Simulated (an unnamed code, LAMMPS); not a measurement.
# Glassy 40SiO2-28Al2O3-16Li2O-16SrO (mol %) (85 atoms): a short ab initio trajectory, part 2 of 2

Aim: follow glassy 40SiO2-28Al2O3-16Li2O-16SrO (mol %) (85 atoms) for a short time with forces from DFT, then look at structure and electrons in the last frame.

unnamed code; Kohn-Sham DFT, revPBE, PAW (set soft_2), plane waves.

The cell: 10 Si, 14 Al, 8 Li, 4 Sr and 49 O. The quench rate of 6 K/ps is orders of magnitude faster than experiment. The network of bonds at the start is that of the classical potential that made the cell. Only the Γ point is sampled, in a cell whose shortest periodic width is 10 Å.

So far, density (g/cm³): step 4 (structure statistics late in the run) 2.79.

## Step 5: Single point at the last frame (continued)

ELF in the ac plane at fractional y = 0.300, with atoms of Si and Al and Li and Sr and O within 0.2 Å of it. It is the smooth field of the valence electrons, not physical close to the nuclei.

Values in units of 1e-1, 13 rows by 16 columns, each cell a mean:
```
5.5 3.3 1.5 2.3 7.4 7.6 5.1 1.8 7.5 6.2 7.8 3.0 0.4 2.0 1.7 0.6
3.2 7.3 7.3 4.4 3.1 3.8 1.7 0.5 3.4 5.6 4.9 1.3 2.3 4.9 3.2 0.5
4.0 7.9 7.5 5.7 1.6 2.0 1.5 1.3 5.7 6.0 2.9 0.4 0.8 1.8 1.2 0.4
2.7 3.7 4.5 1.9 3.1 3.0 0.9 4.3 6.6 4.4 7.8 1.2 0.1 0.4 3.8 6.2
5.2 0.4 0.2 0.3 1.0 1.6 0.6 2.5 7.9 8.0 5.7 0.7 0.0 1.1 6.5 8.4
1.3 3.3 3.3 1.6 1.0 0.6 0.3 0.1 0.8 1.1 0.7 0.2 0.1 0.2 1.6 2.8
3.5 7.0 7.2 2.6 3.0 5.5 4.7 0.9 2.0 5.9 5.3 1.1 1.5 3.5 1.6 0.2
1.2 3.3 3.7 1.5 5.6 8.1 7.6 2.1 2.8 6.8 6.2 2.3 6.2 8.1 7.1 1.4
0.1 0.4 1.7 2.2 2.3 5.0 4.6 1.0 0.8 2.6 3.0 2.1 7.8 7.5 7.8 2.7
0.4 1.6 2.0 1.4 0.5 0.4 0.3 0.4 0.7 4.0 6.0 2.4 3.3 4.0 2.2 0.8
1.6 6.4 7.8 6.2 1.2 1.3 1.3 1.2 1.0 3.3 5.0 2.2 0.7 0.6 1.6 1.2
0.8 4.5 6.7 4.4 1.0 1.4 1.5 0.4 0.8 1.1 0.9 0.4 1.5 5.5 6.8 4.0
3.9 2.6 0.9 1.4 5.4 6.1 3.1 0.4 5.3 7.2 6.5 2.9 2.1 6.1 7.1 3.8
```
Columns run along a (10.3 Å), rows up along c (10.3 Å). Atoms in or near the plane, at fractional coordinates: Si at (0.27, 0.83), Al at (0.46, 0.06), Li at (0.04, 0.98), Sr at (0.56, 0.72), O at (0.59, 0.96).

Mean Löwdin charges: Al +1.29, Li +0.83, O -0.90, Si +1.67, Sr +1.87 e (they miss 1.1 % of the electrons, so they add up to more than the cell's charge).

The surroundings of O61, which bears the longest force, nearest first, numbered as they follow in the input and with coordinates relative to it.

```csv
atom,x,y,z,distance (Å),bonds,Löwdin charge (e),Fx,Fy,Fz (eV/Å)
O61,0.00,0.00,0.00,0.00,2,-0.85,-2.03,-1.64,1.02
Si7,1.28,0.79,-0.46,1.57,4,1.72,2.19,-0.51,-0.58
Al17,-0.95,-0.71,1.43,1.85,4,1.31,0.26,-0.13,-1.15
Li30,-1.78,-1.33,-1.32,2.58,3,0.85,-0.25,0.36,-0.09
O69,1.80,0.06,-1.88,2.61,2,-0.79,-0.61,0.46,-0.15
O43,1.01,2.37,-0.73,2.68,3,-0.90,-0.14,1.14,0.04
O46,2.63,0.67,0.56,2.77,3,-0.88,-0.54,0.01,0.10
O64,-0.68,0.48,2.64,2.77,3,-0.96,0.50,-1.60,-0.74
O54,-2.57,-1.08,0.61,2.85,3,-0.87,0.63,0.05,0.29
```

The column of bonds counts only the pairs O-Al within 2.19 Å, O-Si within 2.12 Å, O-Li within 2.43 Å, O-Sr within 3.18 Å; other neighbours, such as metal atoms beside each other in a compound, aren't counted, and periodic images can show an atom twice.

## Step 6: Another try, on a changed input

A doubtful change is made on purpose, to see how the program answers.

The input, input.yaml:

```yaml
crystal:
  lattice:
    - [10.3272, 0.0, 0.0]
    - [0.0, 10.3272, 0.0]
    - [0.0, 0.0, 10.3272]
  atoms:
    [... the 85 atom lines of step 5 ...]
kpoints:
  mp_grid: { grid: [1, 1, 1] }
hamiltonian:
  xc: revpbe
scf:
  occupations: { method: gaussian, width: 5.0 }
  max_iter: 100
output:
  forces: true
```

The run is started by

```
dft run input.yaml --threads 4 --pin off --max-ram 8192MiB --backend cpu --events-out ev --progress --plain --runs-dir out
```

Wall time 19 s (4 threads of Arm Neoverse V2, shared host); peak memory 1.9 GiB; 75 s of CPU time.

The SCF closed, but on a changed input, so its numbers are not taken as the system's.

The fault in the input: a smearing of electronvolts (scf.occupations = {"method": "gaussian", "width": 5.0}). The fix is to set scf.occupations back to {"method": "fermi_dirac", "width": 0.025}.

Against the single point at the last frame:

| Quantity | Value |
| --- | --- |
| r.m.s. difference of force components | 513.1 meV/Å |
| longest difference of force vectors | 1686 meV/Å |
| force difference over r.m.s. force | 68.31 % |

## Step 7: Another setting: hamiltonian.dispersion = "d4"

Changed here: hamiltonian.dispersion = "d4".

This step: Kohn-Sham DFT, revPBE+D4, PAW (set soft_2), plane waves (unnamed code).

input.yaml, the sections that differ from step 6:

```yaml
hamiltonian:
  xc: revpbe
  dispersion: d4
scf:
  occupations: { method: fermi_dirac, width: 0.025 }
output:
  forces: true
  stress: true
  populations: true
  dos:
    method: { smearing: { sigma: 0.08 } }
    de: 0.1
    projected: { site_lists: { Al: [Al], Li: [Li], O: [O], Si: [Si], Sr: [Sr] } }
  eigenvalues: true
# crystal, kpoints: as in step 6
```

It took 14 s on 4 threads; peak memory 1.3 GiB; 53 s of CPU time.

The program notes that the dispersion model switches parameters near this geometry.

Geometry and reference: those of the single point at the last frame.

Forces differ from those of the single point at the last frame by 32 meV/Å r.m.s., 4.2 % of their size; the pressure by -4.3 GPa. The program warns that the dispersion model switches parameters near this geometry, so part of the change in forces and pressure may be an artefact.

## Step 8: The ladder side by side

Each row is set against the single point at the last frame (Kohn-Sham DFT, revPBE, PAW (set soft_2), plane waves; r.m.s. force component 0.751 eV/Å). Times are for 4 threads of Arm Neoverse V2, shared host. The reference's time includes ELF and grids, which some other runs skip.

```csv
run,"Δ force, r.m.s. (meV/Å)",share of r.m.s. force (%),Δ pressure (GPa),Δ gap (eV),cycles,time,host memory (GiB)
reference,-,-,-,-,10,14 s,1.3
hamiltonian.dispersion = "d4" ‡,31.9,4.25,-4.26,0,10,14 s,1.3
```

‡ The program warns that the dispersion model switches parameters near this geometry, so part of these differences may be an artefact.

## Step 9: Results

```json
{
  "mean temperature, second half": "294.2 K",
  "temperature swing, second half": "18.37 K",
  "mean pressure, second half": "3.465 GPa",
  "free energy per atom": "-679.4009 eV/atom",
  "pressure": "2.256 GPa",
  "r.m.s. force component": "0.7512 eV/Å",
  "gap (highest filled to lowest empty level)": "4.002 eV",
  "wall time of the 4 DFT runs": "18 min"
}
```

Over the second half of 200 fs the temperature averages 294 K with swings of 18 K r.m.s. The run spans 0.20 ps, too short for its means to be equilibrium values. 88 % of the oxygens bridge two formers (Si and Al) and 8 % are non-bridging; 4 % join three. Between filled and empty levels lie 4.00 eV (at Γ alone); a semilocal functional tends to put such gaps too low. In a disordered cell it changes from sample to sample, and tail or defect levels can set it.

**Limits.** The pressure of 2.3 GPa is that of one thermal frame at a volume set beforehand, without the kinetic term.

[Logs are printed without paths, hosts, clocks, repeated set-up lines and the standing remarks that a program may print on its own settings, such as how far it seeks lower states.]

[Hosts, paths, dates, database ids (printed as entryN), source tags and the programs' standing remarks are cut or masked in the printed files.]
